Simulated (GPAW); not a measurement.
# STM contrast on In2S2 monolayer

Aim: Tersoff-Hamann images of In2S2 monolayer at several biases.

Main program and level: GPAW 26.7.0; GPAW, PAW setups; layer in a repeated cell with vacuum, relaxation of atoms and in-plane cell, in the first sound run; inputs show where later runs differ.

## 1. Set-up

The cell holds 4 atoms: 2 S and 2 In. Cell: a = 3.900 Å, b = 3.900 Å, c = 19.013 Å, α = 90.0°, β = 90.0°, γ = 120.0°. Vacuum lies along c.

## 2. Relaxation

The atoms are relaxed first, since the surface dipole, and with it the work function, follows the positions of the outer layers.

run.py reads:

```python
import json
import numpy as np
from ase import Atoms
from ase.filters import FrechetCellFilter
from ase.optimize import BFGS
from gpaw import GPAW, PW

slab = Atoms(
    ['S', 'In', 'In', 'S'],
    positions=[
        [-0.00000, 2.25167, 7.00000],
        [0.00000, 0.00000, 8.08628],
        [0.00000, 0.00000, 10.92628],
        [-0.00000, 2.25167, 12.01256]],
    cell=[[3.9, 0.0, 0.0], [-1.95, 3.3775, 0.0], [0.0, 0.0, 19.0126]],
    pbc=[True, True, True])

slab.calc = GPAW(mode=PW(600), xc='PBE', kpts={'size': (9, 9, 1), 'gamma': True},
                 occupations={'name': 'fermi-dirac', 'width': 0.05}, nbands='160%',
                 convergence={'density': 1e-05}, maxiter=200,
                 symmetry={'tolerance': 1e-3}, txt='slab.txt')
result = {}
# The in-plane cell is free; stress needs a cell that repeats along all three vectors
path = []
opt = BFGS(FrechetCellFilter(slab, mask=[1, 1, 0, 0, 0, 1]), maxstep=0.2)
opt.attach(lambda: path.append((slab.get_potential_energy(), slab.positions.tolist(), slab.get_forces().tolist())))
result['relaxed'] = bool(opt.run(fmax=0.02, steps=45))
result['path'] = path
result['cell'] = slab.cell.tolist()
print('in-plane lattice', slab.cell.cellpar().round(4)[[0, 1, 5]])
energy = slab.get_potential_energy()
fermi = slab.calc.get_fermi_level()
v = slab.calc.get_electrostatic_potential().mean((0, 1)) - fermi
n = slab.calc.get_pseudo_density().mean((0, 1))
L = slab.cell[2, 2]
z = np.arange(len(v)) * L / len(v)
low, high = slab.positions[:, 2].min(), slab.positions[:, 2].max()
below, above = np.interp([low - 4.8, high + 4.8], z, v)
slopes = [np.interp(x, z, np.gradient(v, z)) for x in (low - 4.8, high + 4.8)]
eps = np.array([[slab.calc.get_eigenvalues(k, s) for k in range(len(slab.calc.get_ibz_k_points()))]
                for s in range(slab.calc.get_number_of_spins())]) - fermi
top, bottom = eps[eps < 0].max(), eps[eps > 0].min()
dipole = slab.get_dipole_moment()[2]
print(f'energy {energy:.4f} eV, Fermi level {fermi:.4f} eV, dipole {dipole:.5f} e A')
print(f'potential 4.8 A off the faces, from the Fermi level: lower {below:.4f} eV, upper {above:.4f} eV')
print(f'slope of the potential there: lower {slopes[0]:.5f}, upper {slopes[1]:.5f} eV/A')
print(f'nearest levels on the mesh: {top:.4f} and {bottom:.4f} eV')
print('magnetic moment', round(slab.get_magnetic_moment(), 3))
result.update(energy=energy, fermi=fermi, dipole=dipole, below=below, above=above, slopes=slopes, edges=[top, bottom],
              z=z.tolist(), v=v.tolist(), n=n.tolist(), positions=slab.positions.tolist(),
              forces=slab.get_forces(apply_constraint=False).tolist(), moments=slab.get_magnetic_moments().tolist())
json.dump(result, open('result.json', 'w'))
```

Run with:

```console
> OMP_NUM_THREADS=1 OPENBLAS_NUM_THREADS=1 python run.py
```

Log:

```text
Step          Energy          fmax
BFGS:    0      -15.850718        0.737527
BFGS:    1      -15.880320        0.509884
BFGS:    2      -15.910669        0.127226
BFGS:    3      -15.911604        0.125870
BFGS:    4      -15.917788        0.060752
BFGS:    5      -15.917999        0.056719
BFGS:    6      -15.918159        0.049137
BFGS:    7      -15.918406        0.049752
BFGS:    8      -15.918676        0.052083
BFGS:    9      -15.918819        0.026963
BFGS:   10      -15.918862        0.005900
in-plane lattice [  3.9117   3.9117 120.    ]
energy -15.9189 eV, Fermi level -1.1521 eV, dipole -0.00054 e A
potential 4.8 A off the faces, from the Fermi level: lower 5.4390 eV, upper 5.4406 eV
slope of the potential there: lower -0.00043, upper -0.00032 eV/A
nearest levels on the mesh: -0.9132 and 0.7759 eV
magnetic moment 0.0
```

It took 17 min on 1 thread of Arm Neoverse N1, shared host; peak memory 0.48 GiB.

This step gave:

| Quantity | Value |
| --- | --- |
| dipole along the normal | -5.39e-4 e·Å |
| levels nearest the Fermi level on the mesh | -0.9132, 0.7759 eV from the Fermi level |

The electrostatic potential energy of an electron (without an applied field's), less the Fermi level, planar mean oscillates, so the rows of the table below give means over windows of 1 Å about each position, cut where the curve ends. Its maxima inside the range that stand out by 2 % of the span (Å: eV): 7.5: -7.81, 9.5: 2.22, 11.5: -7.81. Its minima: 7.0: -12.6, 8.1: -13.7, 10.9: -13.7, 12.1: -12.6.

Electrostatic potential energy of an electron (without an applied field's), less the Fermi level, planar mean against z; means over each step:

```
z (Å)  electrostatic potential energy of an electron (without an applied field's), less the Fermi level, planar mean (eV)
    0                                                                                                                5.44
    1                                                                                                                5.44
    2                                                                                                                5.44
    3                                                                                                                5.44
    4                                                                                                                5.43
    5                                                                                                                5.30
    6                                                                                                                2.48
    7                                                                                                               -9.37
    8                                                                                                               -11.1
    9                                                                                                              -0.837
   10                                                                                                              -0.712
   11                                                                                                               -11.1
   12                                                                                                               -9.43
   13                                                                                                                2.39
   14                                                                                                                5.29
   15                                                                                                                5.43
   16                                                                                                                5.44
   17                                                                                                                5.44
   18                                                                                                                5.44
```

Table of pseudo valence density, planar mean by z:

```csv
z (Å),"pseudo valence density, planar mean (e/Å³)"
0.00,0
0.53,0
1.06,0
1.58,0
2.11,1.1e-6
2.46,2.7e-6
2.99,1.1e-5
3.52,5.6e-5
4.05,2.7e-4
4.58,0.00136
5.11,0.00692
5.63,0.0358
6.16,0.157
6.69,0.298
7.04,0.335
7.57,0.506
8.10,1.06
8.63,0.318
9.15,0.102
9.68,0.0859
10.21,0.202
10.74,0.869
11.27,0.672
11.79,0.401
12.15,0.289
12.68,0.224
13.20,0.0609
13.73,0.0120
14.26,0.00233
14.79,4.6e-4
15.32,9.4e-5
15.84,2.0e-5
16.37,3.9e-6
16.72,1.2e-6
17.25,0
17.78,0
18.31,0
18.84,0
```

The relaxation lowered the energy of the cell by 0.0681 eV (energies extrapolated to zero smearing; the optimiser's log prints free energies). The largest force left on a free atom is 0.0059 eV/Å.

## 3. Plane waves, PBE

The work function is the vacuum plateau of the electrostatic potential less the Fermi level; a dipole layer lets the two faces have plateaus of their own.

This step: GPAW, PAW setups; slab in vacuum (GPAW 26.7.0).

The cell differs from the one that the last finished run ended in (c 19.013 → 19.177 Å).

run.py reads:

```python
import json
import numpy as np
from ase import Atoms
from ase.dft.stm import STM
from gpaw import GPAW, PW

slab = Atoms(
    ['S', 'In', 'In', 'S'],
    positions=[
        [-0.00000, 2.25842, 7.00000],
        [0.00000, -0.00000, 8.17841],
        [-0.00000, 0.00000, 10.99807],
        [-0.00000, 2.25842, 12.17648]],
    cell=[[3.91168, -0.0, 0.0], [-1.95584, 3.38762, 0.0], [0.0, 0.0, 19.1765]],
    pbc=[True, True, False])

slab.calc = GPAW(mode=PW(400), xc='PBE', kpts={'size': (9, 9, 1), 'gamma': True},
                 occupations={'name': 'fermi-dirac', 'width': 0.05}, nbands='160%',
                 convergence={'density': 1e-05}, maxiter=200,
                 poissonsolver={'dipolelayer': 'xy'},
                 symmetry={'tolerance': 1e-3}, txt='slab.txt')
result = {}
energy = slab.get_potential_energy()
fermi = slab.calc.get_fermi_level()
v = slab.calc.get_electrostatic_potential().mean((0, 1)) - fermi
n = slab.calc.get_pseudo_density().mean((0, 1))
L = slab.cell[2, 2]
z = np.arange(len(v)) * L / len(v)
low, high = slab.positions[:, 2].min(), slab.positions[:, 2].max()
below, above = np.interp([low - 4.8, high + 4.8], z, v)
slopes = [np.interp(x, z, np.gradient(v, z)) for x in (low - 4.8, high + 4.8)]
eps = np.array([[slab.calc.get_eigenvalues(k, s) for k in range(len(slab.calc.get_ibz_k_points()))]
                for s in range(slab.calc.get_number_of_spins())]) - fermi
top, bottom = eps[eps < 0].max(), eps[eps > 0].min()
dipole = slab.get_dipole_moment()[2]
print(f'energy {energy:.4f} eV, Fermi level {fermi:.4f} eV, dipole {dipole:.5f} e A')
print(f'potential 4.8 A off the faces, from the Fermi level: lower {below:.4f} eV, upper {above:.4f} eV')
print(f'slope of the potential there: lower {slopes[0]:.5f}, upper {slopes[1]:.5f} eV/A')
print(f'nearest levels on the mesh: {top:.4f} and {bottom:.4f} eV')
print('magnetic moment', round(slab.get_magnetic_moment(), 3))
result.update(energy=energy, fermi=fermi, dipole=dipole, below=below, above=above, slopes=slopes, edges=[top, bottom],
              z=z.tolist(), v=v.tolist(), n=n.tolist(), positions=slab.positions.tolist(),
              forces=slab.get_forces(apply_constraint=False).tolist(), moments=slab.get_magnetic_moments().tolist())

# Images need the states of the whole zone, up to time reversal
slab.calc = slab.calc.fixed_density(symmetry={'point_group': False}, txt='states.txt', nbands='220%',
                                    convergence={'bands': 'CBM+0.8'})
stm = STM(slab)
result['stm'] = []
for bias in [-0.5, 0.5]:
    height = high + 3.5
    current = stm.get_averaged_current(bias, height)
    x, y, h = stm.scan(bias, current)
    i, f = divmod(height / L * stm.ldos.shape[2], 1)
    I = abs((1 - f) * stm.ldos[:, :, int(i)] + f * stm.ldos[:, :, int(i) + 1])
    print(f'bias {bias} V: mean current at 3.5 A {current:.4e}, corrugation {np.ptp(h):.4f} A')
    result['stm'].append(dict(bias=bias, current=current, h=(h - high).tolist(), I=I.tolist()))
json.dump(result, open('result.json', 'w'))
```

Log:

```text
energy -15.6065 eV, Fermi level -1.1910 eV, dipole -0.00035 e A
potential 4.8 A off the faces, from the Fermi level: lower 5.4416 eV, upper 5.4452 eV
slope of the potential there: lower -0.00015, upper 0.00015 eV/A
nearest levels on the mesh: -0.9111 and 0.7749 eV
magnetic moment 0.0
bias -0.5 V: mean current at 3.5 A 0.0000e+00, corrugation 0.0000 A
bias 0.5 V: mean current at 3.5 A 0.0000e+00, corrugation 0.0000 A
```

Wall time 3.5 min (1 thread); peak memory 0.42 GiB.

Numbers from this step:

```
dipole along the normal                    : -3.53e-4 e·Å
levels nearest the Fermi level on the mesh : -0.9111, 0.7749 eV from the Fermi level
upper work function                        : 5.445 eV
lower work function                        : 5.442 eV
upper ionisation energy                    : 6.356 eV
```

Table of electrostatic potential energy of an electron (without an applied field's), less the Fermi level, planar mean by z:

```csv
z (Å),"electrostatic potential energy of an electron (without an applied field's), less the Fermi level, planar mean (eV)"
0.0,5.44
0.5,5.44
1.0,5.44
1.5,5.44
2.0,5.44
2.5,5.44
3.0,5.44
3.5,5.44
4.0,5.44
4.5,5.42
5.0,5.37
5.5,5.09
6.0,3.79
6.5,-1.71
7.0,-12.3
7.5,-7.92
8.0,-12.7
8.5,-9.39
9.0,-0.664
9.5,2.15
10.0,0.893
10.5,-5.70
11.0,-13.6
11.5,-8.47
12.0,-11.4
12.5,-5.84
13.0,2.65
13.5,4.84
14.0,5.31
14.5,5.42
15.0,5.44
15.5,5.44
16.0,5.44
16.5,5.45
17.0,5.45
17.5,5.45
18.0,5.45
18.5,5.45
19.0,5.44
```

Pseudo valence density, planar mean against z:

```csv
z (Å),"pseudo valence density, planar mean (e/Å³)"
0.00,0
0.64,0
1.28,0
1.92,0
2.56,2.6e-6
3.20,1.7e-5
3.84,1.1e-4
4.47,7.7e-4
5.33,0.0107
5.97,0.0757
6.61,0.283
7.24,0.383
7.88,0.752
8.52,0.561
9.16,0.114
9.80,0.0880
10.44,0.293
11.08,1.03
11.72,0.440
12.36,0.294
13.00,0.135
13.64,0.0208
14.49,0.00148
15.13,2.1e-4
15.77,3.2e-5
16.41,5.0e-6
17.05,0
17.68,0
18.32,0
18.96,0
```

The layer is gapped, so the Fermi level lies somewhere inside the gap, set by smearing and numerics, and these work functions are no property of the material; the band edges below the vacuum level are. The potential is flat to 1.5e-4 eV/Å where it is read, so the vacuum is wide enough. At -0.5 and 0.5 V the search found no usable constant-current contour near the set height, since the window lies inside the gap and carries no current, so the printed corrugation is no image; it is left out.

## 4. A changed run

One more run, with changed settings.

Edit run.py of step 3 so:

```diff
@@ -3,3 +3,2 @@
 from ase import Atoms
-from ase.dft.stm import STM
 from gpaw import GPAW, PW
@@ -16,5 +15,5 @@
 
-slab.calc = GPAW(mode=PW(400), xc='PBE', kpts={'size': (9, 9, 1), 'gamma': True},
+slab.calc = GPAW(mode=PW(400), xc='pbe96', kpts={'size': (9, 9, 1), 'gamma': True},
                  occupations={'name': 'fermi-dirac', 'width': 0.05}, nbands='160%',
-                 convergence={'density': 1e-05}, maxiter=200,
+                 convergence={'density': 1e-05}, maxiter=50,
                  poissonsolver={'dipolelayer': 'xy'},
@@ -43,16 +42,2 @@
               forces=slab.get_forces(apply_constraint=False).tolist(), moments=slab.get_magnetic_moments().tolist())
-
-# Images need the states of the whole zone, up to time reversal
-slab.calc = slab.calc.fixed_density(symmetry={'point_group': False}, txt='states.txt', nbands='220%',
-                                    convergence={'bands': 'CBM+0.8'})
-stm = STM(slab)
-result['stm'] = []
-for bias in [-0.5, 0.5]:
-    height = high + 3.5
-    current = stm.get_averaged_current(bias, height)
-    x, y, h = stm.scan(bias, current)
-    i, f = divmod(height / L * stm.ldos.shape[2], 1)
-    I = abs((1 - f) * stm.ldos[:, :, int(i)] + f * stm.ldos[:, :, int(i) + 1])
-    print(f'bias {bias} V: mean current at 3.5 A {current:.4e}, corrugation {np.ptp(h):.4f} A')
-    result['stm'].append(dict(bias=bias, current=current, h=(h - high).tolist(), I=I.tolist()))
 json.dump(result, open('result.json', 'w'))
```

Log:

```text
NameError: Unknown functional: pbe96.
```

Wall time 1.1 s (1 thread); peak memory 0.1 GiB.

The input was rejected at the start.

The program's message: “NameError: Unknown functional: pbe96.”

The change that led to it: xc = "pbe96".

## 5. What came out

```
work function, both faces (Fermi level placed in the gap by the smearing)        : 5.45 eV
ionisation energy from the upper face (highest filled level on the mesh)         : 6.36 eV
electron affinity from the upper face (lowest empty Kohn-Sham level on the mesh) : 4.67 eV
dipole along the normal                                                          : -3.5e-4 e Å
```

What this shows: With plane waves and PBE the ionisation energy from the upper face is 6.36 eV and the Kohn-Sham electron affinity 4.67 eV. The levels nearest the Fermi level on the mesh lie 1.69 eV apart, so the slab is gapped there: the smearing puts the Fermi level inside the gap, and from either face the ionisation energy is the work function plus 0.91 eV. Both are Kohn-Sham levels on the mesh, and semilocal gaps are too small, so the affinity tends to come out too large and the ionisation energy too small. The small printed dipole stands for a step of 4.8 meV from the lower to the upper face, and the probes find 3.6 meV; values this small are near the numerical noise of both. The layer's cell and atoms come from the relaxation; spin-orbit coupling and temperature are left out.

[Logs are printed without paths, hosts, clocks, repeated set-up lines and the standing remarks that a program may print on its own settings, such as how far it seeks lower states.]

[Hosts, paths, dates, database ids (printed as entryN), source tags and the programs' standing remarks are cut or masked in the printed files.]
